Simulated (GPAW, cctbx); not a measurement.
# Reading charge transfer from structure factors

(CdS)3(MgSe)3, Pmm2 (no. 25), a = 4.2044 Å, b = 4.2064 Å, c = 17.8256 Å, α = 90.00°, β = 90.00°, γ = 90.00°.

| atom | mult. | x | y | z |
| --- | --- | --- | --- | --- |
| Cd1 | 1 | 0 | 0 | 0.9938 |
| Cd2 | 1 | 1/2 | 1/2 | 0.8290 |
| Cd3 | 1 | 0 | 0 | 0.6641 |
| Se1 | 1 | 1/2 | 0 | 0.4228 |
| Se2 | 1 | 0 | 1/2 | 0.2530 |
| Se3 | 1 | 1/2 | 0 | 0.0846 |
| S1 | 1 | 0 | 1/2 | 0.9113 |
| S2 | 1 | 1/2 | 0 | 0.7465 |
| S3 | 1 | 0 | 1/2 | 0.5814 |
| Mg1 | 1 | 1/2 | 1/2 | 0.5072 |
| Mg2 | 1 | 0 | 0 | 0.3382 |
| Mg3 | 1 | 1/2 | 1/2 | 0.1683 |

The cell is a (CdS)3(MgSe)3 superlattice along [001] of the zinc-blende type, started at the mean lattice constant and relaxed freely, with no substrate.

Absolute values of the static structure factors of the conventional cell from DFT (PBE, GPAW) against free spherical atoms, in electrons:

| hkl | d (Å) | free atoms | crystal |
| --- | --- | --- | --- |
| 001 | 17.826 | 43.68 | 43.64 |
| 002 | 8.913 | 0.85 | 0.86 |
| 003 | 5.942 | 33.50 | 33.42 |
| 004 | 4.456 | 3.64 | 3.66 |
| 010 | 4.206 | 50.69 | 50.59 |
| 100 | 4.204 | 16.64 | 16.62 |
| 011 | 4.094 | 1.09 | 1.10 |
| 101 | 4.092 | 0.30 | 0.29 |
| 012 | 3.804 | 91.94 | 91.88 |
| 102 | 3.803 | 48.74 | 48.69 |

**Question.** Which way does charge move, and which reflections show it best?

Project each element's phase sum on the total phase. |F| rises if density moves to atoms that scatter in phase and falls if it moves to atoms that scatter against it; the rule is for low angles, since changes of shape take over beyond. Where all elements are in phase the terms compete, and the compactness of the donor's and the acceptor's density matters too.

| hkl | Cd in phase | Se in phase | S in phase | Mg in phase | change (e) | (%) |
| --- | --- | --- | --- | --- | --- | --- |
| 001 | +1.9 | -1.4 | +1.4 | -1.9 | -0.03 | -0.1 |
| 002 | 0.0 | 0.0 | 0.0 | 0.0 | +0.01 | +0.8 |
| 003 | +0.9 | +0.3 | -0.4 | -0.9 | -0.07 | -0.2 |
| 004 | +0.1 | +0.1 | -0.1 | -0.1 | +0.02 | +0.7 |
| 010 | +1.0 | +1.0 | -1.0 | -1.0 | -0.10 | -0.2 |
| 100 | +1.0 | -1.0 | +1.0 | -1.0 | -0.01 | -0.1 |
| 011 | 0.0 | 0.0 | 0.0 | 0.0 | +0.01 | +0.5 |
| 101 | 0.0 | 0.0 | 0.0 | 0.0 | 0.00 | - |

Low-angle reflections that set elements apart and change by more than 0.05 e: 003 and 010 (001, 002, 004, 100 and 011 hardly move and tell little). The signs fit a gain of density on Se and S and a loss on Cd and Mg. The best witness is 003, -0.2 %, where S enters with -0.4. The real-space density agrees: Voronoi charges Cd +0.36, Se -0.34, S -0.37, Mg +0.34 e. The shortest bond, S–Mg, has Δρ = +0.09 e/Å³ at its midpoint, on a slope that rises towards one atom.

What the underlying runs cost (MgCdSeS), on shared hosts:

| program | run | level | atoms | k-mesh | cutoff | hardware | wall time |
| --- | --- | --- | --- | --- | --- | --- | --- |
| GPAW | relaxation | PBE | 12 | 6×6×2 | 570 eV | 4 MPI ranks of Arm Neoverse V1 | 23 min |
| GPAW | SCF and density | PBE | 12 | 6×6×2 | 450 eV | 4 MPI ranks of Arm Neoverse V1 | 1.7 min |
| cctbx | structure factors | – | – | – | – | 1 thread of Arm Neoverse V1 | 0.51 s |

Each time is that of one step. Some steps read the files of earlier runs, which need not all be listed here.
